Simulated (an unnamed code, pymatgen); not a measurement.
# Simulating diffraction from BiB2

Aim: the powder lines of BiB2, from the structure by a short script. A made-up structure: cell and coordinates come from a PBE relaxation of a made-up starting structure.

Library: pymatgen 2026.9.24; kinematic powder X-ray diffraction, neutral independent atoms without anomalous dispersion, Lorentz-polarisation factor of an unpolarised beam without monochromator. For the neutron runs: kinematic powder neutron diffraction, constant wavelength, bound coherent scattering lengths of natural elements, Lorentz factor 1/(sin² θ cos θ), nuclear scattering alone.

## Run 1: Mo Kα1 X-rays, λ = 0.7093 Å

sample.cif:

```cif
data_sample
_cell_length_a 3.18862
_cell_length_b 3.18862
_cell_length_c 4.76655
_cell_angle_alpha 90.0000
_cell_angle_beta 90.0000
_cell_angle_gamma 120.0000
_space_group_name_H-M_alt 'P6/mmm'
_space_group_IT_number 191
loop_
_space_group_symop_operation_xyz
  'x,y,z'
  '-x,-y,-z'
  'x-y,x,z'
  '-x+y,-x,-z'
  '-y,x-y,z'
  'y,-x+y,-z'
  '-x,-y,z'
  'x,y,-z'
  '-x+y,-x,z'
  'x-y,x,-z'
  'y,-x+y,z'
  '-y,x-y,-z'
  '-y,-x,-z'
  'y,x,z'
  '-x,-x+y,-z'
  'x,x-y,z'
  '-x+y,y,-z'
  'x-y,-y,z'
  'y,x,-z'
  '-y,-x,z'
  'x,x-y,-z'
  '-x,-x+y,z'
  'x-y,-y,-z'
  '-x+y,y,z'
loop_
_atom_site_label
_atom_site_type_symbol
_atom_site_fract_x
_atom_site_fract_y
_atom_site_fract_z
_atom_site_occupancy
  Bi1 Bi 0.000000 0.000000 0.000000 1
  B1 B 0.666667 0.333333 0.500000 1
```

File run.py:

```python
from pymatgen.analysis.diffraction.xrd import XRDCalculator
from pymatgen.core import Structure

s = Structure.from_file("sample.cif")
print(s.composition.formula, "|", len(s), "sites | density %.3f g/cm^3" % s.density)
calc = XRDCalculator(wavelength="MoKa1")
pat = calc.get_pattern(s, two_theta_range=(2, 60))
rows = sorted(zip(pat.y, pat.x, pat.d_hkls, pat.hkls), key=lambda r: -r[0])[:25]
print("the strongest lines\n     I   2theta       d  hkl")
for i, tt, d, hkls in rows:
    print("%6.1f %8.3f %7.4f  " % (i, tt, d) + " ".join("(" + " ".join(map(str, h["hkl"])) + ")x%d" % h["multiplicity"] for h in hkls))
```

```console
$ python run.py
```

```text
Bi1 B2 | 3 sites | density 9.124 g/cm^3
the strongest lines
     I   2theta       d  hkl
 100.0   17.071  2.3894  (1 0 -1 1)x12
  64.2    8.534  4.7665  (0 0 0 1)x2
  61.5   14.758  2.7614  (1 0 -1 0)x6
  41.1   22.672  1.8042  (1 0 -1 2)x12
  23.4   27.131  1.5120  (2 -1 -1 1)x12
  21.3   29.846  1.3772  (1 0 -1 3)x12
  20.1   31.047  1.3251  (2 -1 -1 2)x12
  19.0   31.022  1.3262  (2 0 -2 1)x12
  17.8   17.116  2.3833  (0 0 0 2)x2
  17.5   25.706  1.5943  (2 -1 -1 0)x6
  16.4   40.711  1.0196  (3 -1 -2 1)x24
  12.2   34.537  1.1947  (2 0 -2 2)x12
  11.6   43.548  0.9561  (3 -1 -2 2)x24
   9.5   29.768  1.3807  (2 0 -2 0)x6
   9.5   47.977  0.8723  (3 -1 -2 3)x24
   9.4   36.737  1.1254  (2 -1 -1 3)x12
   9.2   37.827  1.0941  (1 0 -1 4)x12
   8.8   39.790  1.0422  (2 0 -2 3)x12
   7.8   39.729  1.0437  (3 -1 -2 0)x12
   6.9   43.624  0.9545  (2 -1 -1 4)x12
   5.6   53.706  0.7851  (3 -1 -2 4)x24
   5.5   55.939  0.7562  (4 -1 -3 1)x24
   5.3   46.353  0.9011  (1 0 -1 5)x12
   4.7   48.790  0.8587  (3 0 -3 2)x12
   4.7   46.299  0.9021  (2 0 -2 4)x12
```

Run time: 1.2 s on 4 threads of Arm Neoverse V2 (shared host), peak memory 0.17 GiB.

25 lines are printed; the strongest is 101 at 17.07° (d = 2.389 Å).

## Run 2: neutrons of λ = 1.909 Å (absorption by B left out)

File run.py:

```python
from pymatgen.analysis.diffraction.neutron import NDCalculator
from pymatgen.core import Structure

s = Structure.from_file("sample.cif")
print(s.composition.formula, "|", len(s), "sites | density %.3f g/cm^3" % s.density)
calc = NDCalculator(wavelength=1.909, debye_waller_factors={"Bi": 0.95, "B": 2.29})
pat = calc.get_pattern(s, two_theta_range=(5, 150))
print("2theta      d       I   hkl x multiplicity")
for tt, d, i, hkls in zip(pat.x, pat.d_hkls, pat.y, pat.hkls):
    if i >= 0.5:
        print("%7.3f %7.4f %7.2f  " % (tt, d, i) + " ".join("(" + " ".join(map(str, h["hkl"])) + ")x%d" % h["multiplicity"] for h in hkls))
```

```console
$ python run.py
```

```text
Bi1 B2 | 3 sites | density 9.124 g/cm^3
2theta      d       I   hkl x multiplicity
 23.103  4.7665    1.32  (0 0 0 1)x2
 40.444  2.7614    4.36  (1 0 -1 0)x6
 47.090  2.3894  100.00  (1 0 -1 1)x12
 47.219  2.3833   31.09  (0 0 0 2)x2
 63.880  1.8042    4.44  (1 0 -1 2)x12
 73.552  1.5943   39.86  (2 -1 -1 0)x6
 87.468  1.3807    1.64  (2 0 -2 0)x6
 87.751  1.3772   32.86  (1 0 -1 3)x12
 92.064  1.3262   30.74  (2 0 -2 1)x12
 92.158  1.3251   55.05  (2 -1 -1 2)x12
106.058  1.1947    3.06  (2 0 -2 2)x12
106.451  1.1916    7.71  (0 0 0 4)x2
121.477  1.0941    3.22  (1 0 -1 4)x12
132.274  1.0437    3.57  (3 -1 -2 0)x12
132.658  1.0422   25.71  (2 0 -2 3)x12
138.841  1.0196   54.65  (3 -1 -2 1)x24
```

Time and hardware: 1.2 s on 4 threads of Arm Neoverse V2, on a shared host, peak memory 0.17 GiB.

16 lines are printed; the strongest is 101 at 47.09° (d = 2.389 Å).

## Run 3: X-rays of λ = 0.3542 Å

POSCAR:

```
sample
1.0
    3.1886171700     0.0000000000     0.0000000000
   -1.5943085800     2.7614234700     0.0000000000
    0.0000000000     0.0000000000     4.7665517700
Bi B
1 2
Direct
0.00000000 0.00000000 0.00000000
0.66666667 0.33333333 0.50000000
0.33333333 0.66666667 0.50000000
```

run.py:

```python
from pymatgen.analysis.diffraction.xrd import XRDCalculator
from pymatgen.core import Structure

s = Structure.from_file("POSCAR")
print(s.composition.formula, "|", len(s), "sites | density %.3f g/cm^3" % s.density)
calc = XRDCalculator(wavelength=0.3542)
pat = calc.get_pattern(s, two_theta_range=(0, 25))
print("2theta      d       I   hkl x multiplicity")
for tt, d, i, hkls in zip(pat.x, pat.d_hkls, pat.y, pat.hkls):
    if i >= 0.5:
        print("%7.3f %7.4f %7.2f  " % (tt, d, i) + " ".join("(" + " ".join(map(str, h["hkl"])) + ")x%d" % h["multiplicity"] for h in hkls))
```

```console
$ python run.py
```

```text
Bi1 B2 | 3 sites | density 9.124 g/cm^3
2theta      d       I   hkl x multiplicity
  4.259  4.7666   63.07  (0 0 0 1)x2
  7.354  2.7614   61.09  (1 0 -1 0)x6
  8.501  2.3894  100.00  (1 0 -1 1)x12
  8.523  2.3833   17.78  (0 0 0 2)x2
 11.266  1.8042   41.91  (1 0 -1 2)x12
 12.755  1.5943   18.01  (2 -1 -1 0)x6
 12.799  1.5889    4.63  (0 0 0 3)x2
 13.453  1.5120   24.24  (2 -1 -1 1)x12
 14.739  1.3807    9.99  (2 0 -2 0)x6
 14.777  1.3772   22.40  (1 0 -1 3)x12
 15.348  1.3262   20.09  (2 0 -2 1)x12
 15.361  1.3251   21.23  (2 -1 -1 2)x12
 17.050  1.1947   13.08  (2 0 -2 2)x12
 17.094  1.1916    2.59  (0 0 0 4)x2
 18.108  1.1254   10.25  (2 -1 -1 3)x12
 18.630  1.0941   10.02  (1 0 -1 4)x12
 19.539  1.0437    8.66  (3 -1 -2 0)x12
 19.568  1.0422    9.75  (2 0 -2 3)x12
 20.006  1.0196   18.21  (3 -1 -2 1)x24
 21.350  0.9561   13.09  (3 -1 -2 2)x24
 21.386  0.9545    7.82  (2 -1 -1 4)x12
 21.412  0.9533    1.01  (0 0 0 5)x2
 22.186  0.9205    3.47  (3 0 -3 0)x6
 22.601  0.9038    5.10  (3 0 -3 1)x12
 22.643  0.9021    5.41  (2 0 -2 4)x12
 22.669  0.9011    6.10  (1 0 -1 5)x12
 23.427  0.8723   10.94  (3 -1 -2 3)x24
 23.806  0.8587    5.50  (3 0 -3 2)x12
```

Time and hardware: 1.4 s on 4 threads of Arm Neoverse V2, on a shared host, peak memory 0.17 GiB.

28 lines are printed; the strongest is 101 at 8.50° (d = 2.389 Å).

## Run 4

run.py:

```python
from pymatgen.analysis.diffraction.xrd import XRDCalculator
from pymatgen.core import Structure

s = Structure.from_file("sample.cif")
print(s.composition.formula, "|", len(s), "sites | density %.3f g/cm^3" % s.density)
calc = XRDCalculator(wavelength=0.4959, debye_waller_factors={"Bi": 0.37, "B": 0.69})
pat = calc.get_pattern(s, two_theta_range=(0, 1.57))
print("two_theta,d_spacing,intensity,reflections")
for tt, d, i, hkls in zip(pat.x, pat.d_hkls, pat.y, pat.hkls):
    if i < 0.1:
        continue
    print(f"{tt:.3f},{d:.4f},{i:.2f}," + " ".join("(" + " ".join(map(str, h["hkl"])) + ")x%d" % h["multiplicity"] for h in hkls))
```

```console
$ python run.py
```

```text
Bi1 B2 | 3 sites | density 9.124 g/cm^3
ValueError: max() iterable argument is empty
```

Run time: 1.2 s on 4 threads of Arm Neoverse V2, on a shared host, peak memory 0.17 GiB.

What went wrong?

The fault: two-theta range typed in radians. The range is in degrees of 2θ, so 0 to 1.57 holds next to nothing. This output isn't the pattern of the compound under the conditions meant.

**Reading.** The cell of run 1 is hexagonal, P6/mmm. In the true structure no condition holds for general hkl: the lattice is primitive. The space group sets no further condition on zones or rows. Absences alone leave P3, P-3, P312, P321, P3m1, P31m, P-31m, P-3m1, P6, P-6, P6/m, P622, P6mm, P-6m2, P-62m and P6/mmm; intensities must choose among them. pymatgen writes hexagonal indices with four numbers and prints one member of each family of equal d, which need not be the member that the centring allows; its multiplicities count absent members too.

[Logs are printed without paths, hosts, clocks, repeated set-up lines and the standing remarks that a program may print on its own settings, such as how far it seeks lower states.]

[A formula made up here can match a known compound.]
